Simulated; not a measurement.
# What other settings do to the phonons of LiSc3 (built on the sites of a database entry of LiAl3), part 2 of 2

Aim: a phonon run on LiSc3 (built on the sites of a database entry of LiAl3) at the usual settings, then tests of other inputs against it.

DFT PBEsol, scalar-relativistic, plane waves, PAW.

So far, highest frequency on the path or at a solved wavevector (cm⁻¹): step 3 (response at finite wavevector) 320.

The structure was built from a prototype and need not be the compound's stable phase.

### Step 4. Test: Raman by displacements

The change under test: Raman by displacements. Against the base run the input also has a cap on SCF iterations.

Contents of input.yaml:

```yaml
crystal:
  lattice:
    - [4.4755295906, 0.0, 0.0]
    - [0.0, 4.4755295906, 0.0]
    - [0.0, 0.0, 4.4755295906]
  atoms:
    - { symbol: Li, position: [0.0, 0.0, 0.0] }
    - { symbol: Sc, position: [0.5, 0.5, 0.0] }
    - { symbol: Sc, position: [0.5, 0.0, 0.5] }
    - { symbol: Sc, position: [0.0, 0.5, 0.5] }
kpoints:
  mp_grid: { grid: [12, 12, 12] }
hamiltonian:
  xc: pbesol
scf:
  occupations: { method: methfessel_paxton, width: 0.2 }
  max_iter: 60
output:
  eigenvalues: true
phonons:
  method: fd
  supercell: [1, 1, 1]
  raman: true
```

Command:

```bash
> dft run input.yaml --threads 4 --pin off --max-ram 14336MiB --backend cpu --events-out ev --progress --plain --runs-dir out
```

Numbers of over 12 decimals in the logs are rounded to 6 here.

Output:

```text
Error: invalid value for `phonons.raman`: set with method: fd — Raman tensors are formed of the response to a field inside a basis, which finite displacements do not solve; remove raman or use method: dfpt
```

Run time: 0.02 s. Hardware: 4 threads of Arm Neoverse V2, shared host; peak memory 0.031 GiB.

The input was rejected at the start.

The program's message: “Error: invalid value for `phonons.raman`: set with method: fd — Raman tensors are formed of the response to a field inside a basis, which finite displacements do not solve; remove raman or use method: …”

The fault put into the input: Raman tensors asked of finite displacements.

### Step 5. Test: SCF threshold 1e-07 eV

The change under test: SCF threshold 1e-07 eV. Left out, the threshold of a response run is 1e-10 eV or tighter, since second derivatives need a tighter ground state than energies do; the typed value is looser. Against the base run the input also has a 2×2×2 q mesh.

input.yaml, the sections that differ from step 4:

```yaml
scf:
  occupations: { method: methfessel_paxton, width: 0.2 }
  convergence: { dr2_threshold: 1.0e-07 }
phonons:
  method: dfpt
  qmesh: [2, 2, 2]
  temperatures: { t_max: 1000, t_step: 50 }
  qpath:
    path:
      - [[0.0, 0.0, 0.0], [0.0, 0.5, 0.0], [0.5, 0.5, 0.0], [0.0, 0.0, 0.0], [0.5, 0.5, 0.5], [0.0, 0.5, 0.0]]
      - [[0.5, 0.5, 0.5], [0.5, 0.5, 0.0]]
    npoints: 10
# crystal, kpoints, hamiltonian, output: as in step 4
```

Output:

```text
Engine: dft, aarch64-unknown-linux-gnu
Pseudopotentials: kind: paw
Pseudopotential: Li, paw, valence charge 3, recommended cutoff 420 eV (normal), Li.paw
Pseudopotential: Sc, paw, valence charge 11, recommended cutoff 420 eV (normal), Sc.paw
Functional definition: PBEsol
  exchange = pbesol_x
  correlation = pbesol_c
Crystal: 4 atoms, lattice volume = 89.646 Å³
Basis set: ecut = 420 eV, 1743 PW (Γ), exchange–correlation on 60×60×60 points (8 copies of the dense FFT grid, shifted against one another)
Bands: 22, of which v1, the nominal top of the filled ones, is band 18 counted from 1 (17 counted from 0)
Symmetry: 48 space group operations
k-points: 84 of 1728
Non-local potential: Li, projectors of the file, l = 0: 3, l = 1: 2, l = 2: 1
Non-local potential: Sc, projectors of the file, l = 0: 3, l = 1: 2, l = 2: 3, l = 3: 1
PAW form: soft (Blöchl's): semilocal exchange-correlation on the pseudo side does not see the compensation charge
PAW frozen core: Sc, regenerated for the run's functional, and the local potential with it (the file was generated under x = pbe(κ = 0.804, μ = 0.219515), c = pbe(β = 0.066725))
PAW one-centre angular grid: Li, 110 points (default); XC on 64 Gauss nodes
PAW one-centre angular grid: Sc, 590 points (default); XC on 64 Gauss nodes
Initial density: superposition of atomic densities (neutral atoms: chi_scale 0, normalization atom), corrected by the library's trained network
Initial wavefunctions: pseudopotential atomic-orbital guess
Functional: x = pbesol(κ = 0.804, μ = 0.123457), c = pbesol(β = 0.046)
SCF iter   1: F=—  HF=-6536.180666 eV  |F-HF|=—  |Δ(HF+E_count)|=         —  Δρ=4.67e-3  dr2=2.69e-2  ethr=1.77e-3  ⟨swp⟩=3.6  Hψ=15319  notcnv=0
automatic band count: the SCF goes on with 26 bands, as 22 were too few: they end inside the smearing window of the response
preconditioner: auto → Kerker (q_TF=auto, 2.343 Å⁻¹)  [metal: Δε(μ)=0.007 eV  Ē_g=2.683 eV  σ=0.200 eV  W_gap=0.03  n_scr=18 (ndim 8)  ℏωp=12.4 eV  f_vac=0.000  D(μ)=9.57/eV (n_scr^D=122)]
SCF iter   2: F=—  HF=-6536.174065 eV  |F-HF|=—  |Δ(HF+E_count)|=   6.60e-3  S|Δr|=    0.00e0  Δρ=2.13e-3  dr2=5.68e-3  ethr=7.48e-5  ⟨swp⟩=1.0  Hψ=2856  notcnv=0  defer=1
SCF iter   3: F=—  HF=-6536.172713 eV  |F-HF|=—  |Δ(HF+E_count)|=   1.35e-3  S|Δr|=    0.00e0  Δρ=6.11e-4  dr2=4.24e-4  ethr=1.58e-5  ⟨swp⟩=2.2  Hψ=2724  notcnv=0  defer=1
SCF iter   4: F=—  HF=-6536.172613 eV  |F-HF|=—  |Δ(HF+E_count)|=   1.00e-4  S|Δr|=    0.00e0  Δρ=1.03e-4  dr2=1.76e-5  ethr=1.18e-6  ⟨swp⟩=1.9  Hψ=2323  notcnv=0  defer=1
SCF iter   5: F=—  HF=-6536.172610 eV  |F-HF|=—  |Δ(HF+E_count)|=   3.14e-6  S|Δr|=    0.00e0  Δρ=2.75e-5  dr2=7.20e-7  ethr=4.90e-8  ⟨swp⟩=2.0  Hψ=2526  notcnv=0  defer=1
SCF iter   6: F=-6536.172610 eV  HF=-6536.172610 eV  |F-HF|=2.56e-8  |Δ(HF+E_count)|=   1.25e-7  S|Δr|=    0.00e0  Δρ=8.25e-6  dr2=8.33e-8  ethr=2.78e-10  ⟨swp⟩=9.0  Hψ=12200  notcnv=0
SCF 1 converged in 6 iterations: F = -6536.172610 eV  dr2 = 8.33e-8
[...]
SCF 2 converged in 2 iterations: F = -6536.172610 eV  dr2 = 4.24e-8
phonons: the bands overlap, so this run is a metal and interpolates without the dipole-dipole term. If the crystal is really an insulator or semiconductor, its LO-TO splitting is missing
NSCF: frozen V_eff on 84 k-points
NSCF: frozen V_eff on 343 k-points
DFPT response loops at q = (0, 0, 0) (fractional): preconditioner auto → Kerker (q_TF=auto, 2.343 Å⁻¹) (partly filled bands, converged f_vac=0.000); β = 1.00, the filter's whole step (`scf.mixing.beta` (0.50) is not read by the response loops under this deck's `scf.mixing.preconditioner`; to damp them name `kerker` or `kerker_dos`, under which they read `scf.mixing.beta`, and type it under 1.00, their step now; both keys bind the ground state too); Broyden in place of MSR1
NSCF: frozen V_eff on 686 k-points
DFPT response loops at q = (0, 0, -0.5) (fractional): mixed as the last ones told, above
NSCF: frozen V_eff on 686 k-points
DFPT response loops at q = (0, -0.5, -0.5) (fractional): mixed as the last ones told, above
```

It took 4 min on 4 threads; peak memory 2.1 GiB.

The run was cut off at the time limit after its SCF cycle had converged; no result of it is taken.

The program's message: “Warning: RAYON”

### Step 6. Summary of results

```
highest optical mode at the zone centre (no LO-TO term), base : 320 cm⁻¹
lowest optical zone-centre mode, base                         : 133 cm⁻¹
```

**Reading.** With Raman by displacements the run was refused at the start: Raman tensors asked of finite displacements. With SCF threshold 1e-07 eV the run was stopped at its time limit after 240 s, which says nothing on the setting. The base run itself has imaginary modes: it ran to its end, but the structure is not a minimum. With no gap, or one that is small against the smearing, the frequencies hang on the k mesh and the smearing, most of all near Kohn anomalies. The starting cell was built on a prototype and not taken from a measurement, so the phase need not exist. These are harmonic frequencies at zero temperature: anharmonic shifts, linewidths and thermal expansion are left out.

[Logs are printed without paths, hosts, clocks, repeated set-up lines and the standing remarks that a program may print on its own settings, such as how far it seeks lower states.]

[Hosts, paths, dates, database ids (printed as entryN), source tags and the programs' standing remarks are cut or masked in the printed files.]
